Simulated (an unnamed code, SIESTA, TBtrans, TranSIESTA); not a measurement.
# Transport through two Na(100) faces with their outer planes 4.4 Å apart

A study of how the conductance of two Na(100) faces with their outer planes 4.4 Å apart changes with the level of theory. The current runs along the third cell vector; the first and last atoms are layers of the leads.

Main program and level: SIESTA 5.4.2, TranSIESTA 5.4.2, TBtrans 5.4.2 and the unnamed code; PBE, numerical atomic orbitals (DZP), PseudoDojo norm-conserving files converted to PSML; other levels are named step by step, in the first sound run; inputs show where later runs differ.

**1. The starting structure**

The cell holds 12 atoms: 12 Na. Its edges and angles: a = 4.200 Å, b = 4.200 Å, c = 27.500 Å, α = 90.0°, β = 90.0°, γ = 90.0°. Regions: left electrode layer, 4 atoms (4 Na); scattering region, 4 atoms (4 Na); right electrode layer, 4 atoms (4 Na). The structure's axis is c.

Structure file:

```xyz
12
Lattice="4.2000 0.0000 0.0000 0.0000 4.2000 0.0000 0.0000 0.0000 27.5000" Properties=species:S:1:pos:R:3 pbc="T T T"
Na    0.0000    0.0000    1.0500
Na    2.1000    2.1000    3.1500
Na    0.0000    0.0000    5.2500
Na    2.1000    2.1000    7.3500
Na    0.0000    0.0000    9.4500
Na    2.1000    2.1000   11.5500
Na    0.0000    0.0000   15.9500
Na    2.1000    2.1000   18.0500
Na    0.0000    0.0000   20.1500
Na    2.1000    2.1000   22.2500
Na    0.0000    0.0000   24.3500
Na    2.1000    2.1000   26.4500
```

**2. One principal layer of the lead**

The half-infinite leads enter through self-energies, which come from the Hamiltonian of one bulk principal layer. This run also gives the lead's Fermi level, to which the junction is matched.

Input file ELEC.fdf:

```
SystemLabel ELEC
NumberOfAtoms 4
NumberOfSpecies 1
%block ChemicalSpeciesLabel
  1 11 Na
%endblock ChemicalSpeciesLabel
LatticeConstant 1.0 Ang
%block LatticeVectors
  4.200000 0.000000 0.000000
  0.000000 4.200000 0.000000
  0.000000 0.000000 8.400000
%endblock LatticeVectors
AtomicCoordinatesFormat Ang
%block AtomicCoordinatesAndAtomicSpecies
  0.000000 0.000000 1.050000 1
  2.100000 2.100000 3.150000 1
  0.000000 0.000000 5.250000 1
  2.100000 2.100000 7.350000 1
%endblock AtomicCoordinatesAndAtomicSpecies
XC.Functional GGA
XC.Authors PBE
PAO.BasisSize DZP
PAO.EnergyShift 0.01 Ry
PAO.SplitNorm 0.15
Mesh.Cutoff 300 Ry
ElectronicTemperature 300 K
Spin non-polarized
MaxSCFIterations 200
SCF.MustConverge true
SCF.DM.Tolerance 0.0001
SCF.H.Tolerance 0.001 eV
SCF.Mixer.Method Pulay
SCF.Mixer.Weight 0.05
SCF.Mixer.History 10
WriteMullikenPop 1
%block kgrid.MonkhorstPack
  6 0 0 0.0
  0 6 0 0.0
  0 0 12 0.0
%endblock kgrid.MonkhorstPack
Diag.ParallelOverK true
TS.HS.Save true
TS.DE.Save true
```

Command:

```console
$ OMP_NUM_THREADS=1 mpirun -n 4 siesta ELEC.fdf > dzp.lead.out
```

The program printed:

```text
[set-up: chosen lines alone; mixer, timer, moment and ruler lines and repeats of a warning are left out throughout]
                           *  WELCOME TO SIESTA  *
reinit: Reading from file ELEC.fdf
reinit: System Label: ELEC
Semicore shell(s) with  8 electrons included in the valence for Na
%block PAO.Basis                 # Define Basis set
# WARNING: This information might be incomplete!
Na                    4                    # Species label, number of l-shells
 n=2   0   1                         # n, l, Nzeta
   2.609
   1.000
 n=3   0   2                         # n, l, Nzeta
   8.808      6.635
   1.000      1.000
 n=2   1   1                         # n, l, Nzeta
   3.003
   1.000
 n=3   1   1                         # n, l, Nzeta
   8.808
   1.000
%endblock PAO.Basis
siesta: System type = bulk
initatomlists: Number of atoms, orbitals, and projectors:      4    36    32
redata: Spin configuration                          = none
redata: Mesh Cutoff                                 =   300.0000 Ry
redata: Max. number of SCF Iter                     =      200
Total number of electrons:    36.000000
siesta: k-grid: Number of k-points = 240
Attempting to read DM from file... Failed...
InitMesh: MESH = 48 x 48 x 90 = 207360
InitMesh: Mesh cutoff (required, used) =   300.000   317.270 Ry
[...]
iscf     Eharris(eV)        E_KS(eV)     FreeEng(eV)     dDmax    Ef(eV) dHmax(eV)
   scf:    1    -4973.527368    -4972.936171    -4972.940060  0.516021 -3.131118  2.256801
   scf:    2    -4972.955345    -4972.945782    -4972.949670  0.003438 -3.136798  2.122472
   scf:    3    -4973.076356    -4973.016328    -4973.020191  0.051771 -3.224904  0.020472
   scf:    4    -4973.013984    -4973.015243    -4973.019104  0.006917 -3.240464  0.271892
   scf:    5    -4973.017264    -4973.016332    -4973.020196  0.006390 -3.230951  0.001080
mix: Pulay -- inversion failed, > SVD [rank/size] 2 / 4
   scf:    6    -4973.016332    -4973.016332    -4973.020196  0.000025 -3.230915  0.000013
SCF Convergence by DM+H criterion
max |DM_out - DM_in|         :     0.0000253305
max |H_out - H_in|      (eV) :     0.0000133124
SCF cycle converged after 6 iterations
[...]
siesta: E_KS(eV) =            -4973.0163
[...]
Max    0.059264    constrained
[...]
siesta: Final energy (eV):
siesta:  Band Struct. =   -1141.800283
siesta:       Kinetic =    3028.191875
siesta:       Hartree =    2211.904752
siesta:         Edftu =       0.000000
siesta:       Eso     =       0.000000
siesta:    Ext. field =       0.000000
siesta:         Exch. =    -706.316327
siesta:         Corr. =     -40.372145
siesta:     Bulk bias =       0.000000
siesta:   Exch.-corr. =    -746.688472
siesta:  Ion-electron =   -7624.944816
siesta:       Ion-ion =   -1841.479672
siesta:       Ekinion =       0.000000
siesta: D3 dispersion =       0.000000
siesta:         Total =   -4973.016332
siesta:         Fermi =      -3.230915
siesta: Atomic forces (eV/Ang):
siesta:      1   -0.000000   -0.000000   -0.059264
siesta:      2   -0.000000    0.000000    0.059264
siesta:      3    0.000000    0.000000   -0.059264
siesta:      4   -0.000000    0.000000    0.059264
siesta: ----------------------------------------
siesta:    Tot   -0.000000   -0.000000   -0.000000
[...]
WARNING: BASIS_ENTHALPY and BASIS_HARRIS_ENTHALPY files are deprecated. They will be removed in future releases.
[...]
Mulliken Atomic Populations:
Atom #   charge [q] valence [e]  Species
     1    -0.000000    9.000000  Na
     2    -0.000000    9.000000  Na
     3     0.000000    9.000000  Na
     4     0.000000    9.000000  Na
--------------------
 Total     0.000000
[...]
Job completed
Job completed
```

It took 3 s on 4 MPI ranks of Arm Neoverse V2, shared host; peak memory 0.71 GiB.

This step gave:

* free energy: -4973.0202 eV
* Fermi energy: -3.231 eV
* orbitals: 36
* largest coupling past the next principal layer: 0 eV

SIESTA lists orbital radii in bohr. The longest on the lead's atoms, 8.81 bohr, is 4.66 Å, so two such orbitals overlap up to 9.32 Å; the nearest atoms of layers two apart are 10.91 Å apart. The projectors of the pseudopotentials let the Hamiltonian reach a little farther than the overlap.

A principal layer may touch only the next one. The stored Hamiltonian has no element past the next layer.

**3. The junction at zero bias, case PBE, DZP**

This step: PBE, numerical atomic orbitals (DZP), PseudoDojo norm-conserving files converted to PSML; open system by non-equilibrium Green functions (TranSIESTA 5.4.2).

Now the junction itself. A periodic cycle gives a start, then the density is found from Green functions with open boundaries, summed on a complex contour that starts below the deepest valence shell.

Input file DEV.fdf:

```
SystemLabel DEV
NumberOfAtoms 12
NumberOfSpecies 1
%block ChemicalSpeciesLabel
  1 11 Na
%endblock ChemicalSpeciesLabel
LatticeConstant 1.0 Ang
%block LatticeVectors
  4.200000 0.000000 0.000000
  0.000000 4.200000 0.000000
  0.000000 0.000000 27.500000
%endblock LatticeVectors
AtomicCoordinatesFormat Ang
%block AtomicCoordinatesAndAtomicSpecies
  0.000000 0.000000 1.050000 1
  2.100000 2.100000 3.150000 1
  0.000000 0.000000 5.250000 1
  2.100000 2.100000 7.350000 1
  0.000000 0.000000 9.450000 1
  2.100000 2.100000 11.550000 1
  0.000000 0.000000 15.950000 1
  2.100000 2.100000 18.050000 1
  0.000000 0.000000 20.150000 1
  2.100000 2.100000 22.250000 1
  0.000000 0.000000 24.350000 1
  2.100000 2.100000 26.450000 1
%endblock AtomicCoordinatesAndAtomicSpecies
XC.Functional GGA
XC.Authors PBE
PAO.BasisSize DZP
PAO.EnergyShift 0.01 Ry
PAO.SplitNorm 0.15
Mesh.Cutoff 300 Ry
ElectronicTemperature 300 K
Spin non-polarized
MaxSCFIterations 200
SCF.MustConverge true
SCF.DM.Tolerance 0.002
SCF.H.Tolerance 0.03 eV
TS.SCF.DM.Tolerance 0.0001
TS.SCF.H.Tolerance 2.205e-04 Ry
SCF.Mixer.Method Pulay
SCF.Mixer.Weight 0.05
SCF.Mixer.History 10
WriteMullikenPop 1
%block kgrid.MonkhorstPack
  6 0 0 0.0
  0 6 0 0.0
  0 0 2 0.0
%endblock kgrid.MonkhorstPack
%block TS.Elecs
  Left
  Right
%endblock TS.Elecs
%block TS.Elec.Left
  HS ELEC.TSHS
  DM-init bulk
  chemical-potential Left
  semi-inf-direction -A3
  electrode-position 1
  bulk true
  Eta 0.0001 eV
  Out-of-core true
  tbt.Out-of-core false
%endblock TS.Elec.Left
%block TS.Elec.Right
  HS ELEC.TSHS
  DM-init bulk
  chemical-potential Right
  semi-inf-direction +A3
  electrode-position end -1
  bulk true
  Eta 0.0001 eV
  Out-of-core true
  tbt.Out-of-core false
%endblock TS.Elec.Right
%block TS.ChemPots
  Left
  Right
%endblock TS.ChemPots
%block TS.ChemPot.Left
  mu V/2
  contour.eq
    begin
      C-Left
      T-Left
    end
%endblock TS.ChemPot.Left
%block TS.Contour.C-Left
  part circle
  from -80.0 eV + V/2 to -10 kT + V/2
  points 40
  method g-legendre
%endblock TS.Contour.C-Left
%block TS.Contour.T-Left
  part tail
  from prev to inf
  points 10
  method g-fermi
%endblock TS.Contour.T-Left
%block TS.ChemPot.Right
  mu -V/2
  contour.eq
    begin
      C-Right
      T-Right
    end
%endblock TS.ChemPot.Right
%block TS.Contour.C-Right
  part circle
  from -80.0 eV - V/2 to -10 kT - V/2
  points 40
  method g-legendre
%endblock TS.Contour.C-Right
%block TS.Contour.T-Right
  part tail
  from prev to inf
  points 10
  method g-fermi
%endblock TS.Contour.T-Right
TS.Elecs.Neglect.Principal true
TS.Contours.Eq.Pole 2.5 eV
%block TS.Contours.nEq
  neq
%endblock TS.Contours.nEq
%block TS.Contour.nEq.neq
  part line
  from -|V|/2 - 5 kT to |V|/2 + 5 kT
  delta 0.02 eV
  method mid-rule
%endblock TS.Contour.nEq.neq
Diag.ParallelOverK true
SaveElectrostaticPotential true
DM.UseSaveDM true
SolutionMethod transiesta
TS.Voltage 0 eV
TS.SCF.dQ.Converge false
TS.Contours.nEq.Eta 0.005 eV
```

Command:

```console
$ OMP_NUM_THREADS=1 mpirun -n 4 siesta DEV.fdf > dzp.scf0.out
```

The program printed:

```text
[set-up: chosen lines alone; mixer, timer, moment and ruler lines and repeats of a warning are left out throughout]
                           *  WELCOME TO SIESTA  *
reinit: Reading from file DEV.fdf
reinit: System Label: DEV
Semicore shell(s) with  8 electrons included in the valence for Na
# WARNING: This information might be incomplete!
siesta: System type = bulk
initatomlists: Number of atoms, orbitals, and projectors:     12   108    96
redata: Spin configuration                          = none
redata: Mesh Cutoff                                 =   300.0000 Ry
redata: Max. number of SCF Iter                     =      200
Total number of electrons:   108.000000
siesta: k-grid: Number of k-points = 46
Electrode: Left has very few k-points in the semi-infinite direction, at least 20 is recommended.
ts: Voltage                                         =    0.0000 Volts
ts: Electronic temperature                          =  300.000000 K
ts: Solution method                                 =    BTD
ts:           >> Electrodes <<
ts: >> Left
ts:   Semi-infinite direction for electrode         = negative wrt. E3
ts:   Chemical shift                                =    0.000000 eV
ts:   Electronic temperature                        =  300.000000 K
ts:   Bulk H, S in electrode region                 =    T
ts: >> Right
ts:   Semi-infinite direction for electrode         = positive wrt. E3
ts:   Chemical shift                                =    0.000000 eV
ts:   Electronic temperature                        =  300.000000 K
ts:   Bulk H, S in electrode region                 =    T
ts:            >> Residual contour <<
ts:    Number of poles                              =   16
ts:          >> Equilibrium contour <<
 Left principal cell is perfect!
 Right principal cell is perfect!
Attempting to read DM, EDM from TSDE file... Failed...
Attempting to read DM from file... Failed...
transiesta: Initialization run using siesta
InitMesh: MESH = 48 x 48 x 288 = 663552
InitMesh: Mesh cutoff (required, used) =   300.000   303.125 Ry
[...]
iscf     Eharris(eV)        E_KS(eV)     FreeEng(eV)     dDmax    Ef(eV) dHmax(eV)
   scf:    1   -14918.336607   -14917.410548   -14917.427019  0.558868 -3.118200 11.628202
   scf:    2   -14914.312208   -14917.484561   -14917.504320  0.066137 -3.331474  9.152594
   scf:    3   -14918.371710   -14918.368182   -14918.384241  0.030650 -3.198177  2.432110
   scf:    4   -14918.468382   -14918.424300   -14918.439790  0.010165 -3.185191  2.186585
   scf:    5   -14917.943356   -14918.317528   -14918.334215  0.074896 -3.213695  5.046247
   scf:    6   -14918.374096   -14918.346238   -14918.362911  0.001006 -3.217379  4.746611
   scf:    7   -14917.943514   -14918.461211   -14918.479407  0.036776 -3.332701  3.133592
   scf:    8   -14918.481952   -14918.471899   -14918.489983  0.001554 -3.327255  3.065281
   scf:    9   -14918.580270   -14918.581874   -14918.598277  0.011839 -3.282009  0.187547
   scf:   10   -14918.581294   -14918.582093   -14918.598349  0.002554 -3.284602  0.182577
   scf:   11   -14918.575520   -14918.579485   -14918.595466  0.002157 -3.273543  0.483939
   scf:   12   -14918.576019   -14918.577865   -14918.593767  0.000803 -3.269996  0.610115
   scf:   13   -14918.583806   -14918.582272   -14918.598571  0.002828 -3.284621  0.152738
   scf:   14   -14918.582456   -14918.582373   -14918.598699  0.000191 -3.284837  0.116562
   scf:   15   -14918.582388   -14918.582464   -14918.598863  0.000470 -3.287001  0.005995
SCF Convergence by DM+H criterion
max |DM_out - DM_in|         :     0.0004704358
max |H_out - H_in|      (eV) :     0.0059953805
SCF cycle converged after 15 iterations
[...]
*  WELCOME TO TRANSIESTA  *
[...]
transiesta: Initializing bulk DM in electrodes.
[...]
transiesta: Charge distribution, target =    108.00000
Total charge                  [Q]  :    108.04108
Device                        [D]  :     35.78550
Left                          [E1] :    35.78120
Left                 / device [C1] :     0.23718
Right                         [E2] :    35.78120
Right                / device [C2] :     0.23718
Other                         [O]  :      0.21880
Excess charge                [dQ]  :  4.10774E-02
ts-q:         D        E1        C1        E2        C2         dQ
ts-q:    35.713    35.781     0.174    35.781     0.174 -0.158E+00
[...]
iscf     Eharris(eV)        E_KS(eV)     FreeEng(eV)     dDmax    Ef(eV) dHmax(eV)
ts-scf:    1   -17748.843339   -17750.725901   -17750.725901  0.022360 -3.287001  1.488983
ts-q:    36.090    35.781     0.427    35.781     0.427  0.725E+00
ts-scf:    2   -17757.803298   -17756.648534   -17756.648534  0.180252 -3.287001  6.906346
ts-q:    35.769    35.781     0.254    35.781     0.254  0.592E-01
ts-scf:    3   -17747.468216   -17752.314360   -17752.314360  0.154718 -3.287001  0.622971
ts-q:    35.741    35.781     0.190    35.781     0.192 -0.965E-01
ts-scf:    4   -17749.582688   -17751.016650   -17751.016650  0.019172 -3.287001  0.848176
[... further lines left out ...]
ts-q:    35.823    35.781     0.310    35.781     0.314  0.229E+00
ts-scf:    8   -17755.376411   -17753.343955   -17753.343955  0.048845 -3.287001  2.125593
ts-q:    35.759    35.781     0.190    35.781     0.203 -0.666E-01
ts-scf:    9   -17748.557645   -17751.091007   -17751.091007  0.047366 -3.287001  0.824344
ts-q:    35.758    35.781     0.189    35.781     0.196 -0.758E-01
ts-scf:   10   -17750.995027   -17751.045599   -17751.045599  0.002618 -3.287001  0.784650
ts-q:    35.770    35.781     0.230    35.781     0.229  0.103E-01
ts-scf:   11   -17752.345914   -17751.699926   -17751.699926  0.011831 -3.287001  0.138060
ts-q:    35.762    35.781     0.219    35.781     0.214 -0.238E-01
ts-scf:   12   -17751.256350   -17751.482963   -17751.482963  0.005848 -3.287001  0.264606
ts-q:    35.769    35.781     0.233    35.781     0.233  0.166E-01
ts-scf:   13   -17752.059703   -17751.772308   -17751.772308  0.006160 -3.287001  0.172837
ts-q:    35.766    35.781     0.227    35.781     0.227  0.108E-02
ts-scf:   14   -17751.553305   -17751.663781   -17751.663781  0.002232 -3.287001  0.034676
ts-q:    35.765    35.781     0.225    35.781     0.226 -0.239E-02
ts-scf:   15   -17751.609318   -17751.636771   -17751.636771  0.000584 -3.287001  0.016737
ts-q:    35.764    35.781     0.224    35.781     0.224 -0.604E-02
ts-scf:   16   -17751.577917   -17751.607613   -17751.607613  0.000559 -3.287001  0.036895
ts-q:    35.765    35.781     0.227    35.781     0.226 -0.582E-03
ts-scf:   17   -17751.691917   -17751.649492   -17751.649492  0.000835 -3.287001  0.024196
ts-q:    35.765    35.781     0.226    35.781     0.226 -0.190E-02
ts-scf:   18   -17751.627777   -17751.638714   -17751.638714  0.000204 -3.287001  0.007504
ts-q:    35.765    35.781     0.226    35.781     0.226 -0.238E-02
ts-scf:   19   -17751.631103   -17751.634938   -17751.634938  0.000075 -3.287001  0.001812
SCF Convergence by DM+H criterion
max |DM_out - DM_in|         :     0.0000751855
max |H_out - H_in|      (eV) :     0.0018121358
     Q(TS) - Q(dev)          :    -0.0023845980
SCF cycle converged after 19 iterations
[...]
siesta: E_KS(eV) =           -14918.5978
[...]
Max    0.223741    constrained
[...]
Max    0.223741    constrained
[...]
transiesta: Charge distribution, target =    108.00000
Total charge                  [Q]  :    107.99762
Device                        [D]  :     35.76511
Left                          [E1] :    35.78120
Left                 / device [C1] :     0.22566
Right                         [E2] :    35.78120
Right                / device [C2] :     0.22564
Other                         [O]  :      0.21880
Excess charge                [dQ]  : -2.38460E-03
[...]
siesta: Final energy (eV):
siesta:  Band Struct. =   -3433.422396
siesta:       Kinetic =    9086.036874
siesta:       Hartree =    7646.763406
siesta:         Edftu =       0.000000
siesta:       Eso     =       0.000000
siesta:    Ext. field =       0.000000
siesta:         Exch. =   -2118.634230
siesta:         Corr. =    -120.955394
siesta:     Bulk bias =       0.000000
siesta:   Exch.-corr. =   -2239.589624
siesta:  Ion-electron =  -24907.032855
siesta:       Ion-ion =   -4504.775625
siesta:       Ekinion =       0.000000
siesta: D3 dispersion =       0.000000
siesta:         Total =  -14918.597823
ts:         E-dN  =       0.000000
ts:     Band Stru =   -1141.824739
ts:       Kinetic =    3029.630601
ts:      Ion-elec =  -21683.663696
ts:         Total =  -17751.634938
siesta:         Fermi =      -3.287001
siesta: Atomic forces (eV/Ang):
siesta:      1   -0.000000    0.000000    0.002987
siesta:      2   -0.000000    0.000000   -0.004649
siesta:      3    0.000000   -0.000000   -0.026947
siesta:      4   -0.000000    0.000000    0.044078
siesta:      5   -0.000000    0.000000    0.031886
siesta:      6    0.000000   -0.000000    0.223741
siesta:      7    0.000000   -0.000000   -0.223695
siesta:      8   -0.000000    0.000000   -0.031936
siesta:      9    0.000000    0.000000   -0.044038
siesta:     10   -0.000000   -0.000000    0.026958
siesta:     11    0.000000   -0.000000    0.004625
siesta:     12   -0.000000    0.000000   -0.003010
siesta: ----------------------------------------
siesta:    Tot   -0.000000   -0.000000    0.000000
[...]
WARNING: BASIS_ENTHALPY and BASIS_HARRIS_ENTHALPY files are deprecated. They will be removed in future releases.
[...]
Mulliken Atomic Populations:
Atom #   charge [q] valence [e]  Species
     1     0.000000    9.000000  Na
     2    -0.000099    9.000099  Na
     3    -0.003915    9.003915  Na
     4     0.000581    8.999419  Na
     5    -0.050209    9.050209  Na
     6     0.054820    8.945180  Na
     7     0.054820    8.945180  Na
     8    -0.050193    9.050193  Na
     9     0.000588    8.999412  Na
    10    -0.003912    9.003912  Na
    11    -0.000099    9.000099  Na
    12     0.000000    9.000000  Na
--------------------
 Total     0.002385
[...]
Job completed
Job completed
```

Wall time 24 s (4 MPI ranks); peak memory 0.87 GiB.

This step gave:

```yaml
orbitals: 108
excess_charge_of_the_open_region: -0.00238 e
```

The open region is not held to a fixed charge; it ends 0.0024 electron under neutrality, which is small.

(Continued in part 2 of 5.)

[Logs are printed without paths, hosts, clocks, repeated set-up lines and the standing remarks that a program may print on its own settings, such as how far it seeks lower states.]

[Hosts, paths, dates, database ids (printed as entryN), source tags and the programs' standing remarks are cut or masked in the printed files.]

[The hand estimate by Mott's formula is printed only where it lies within 25 % of the full integral.]
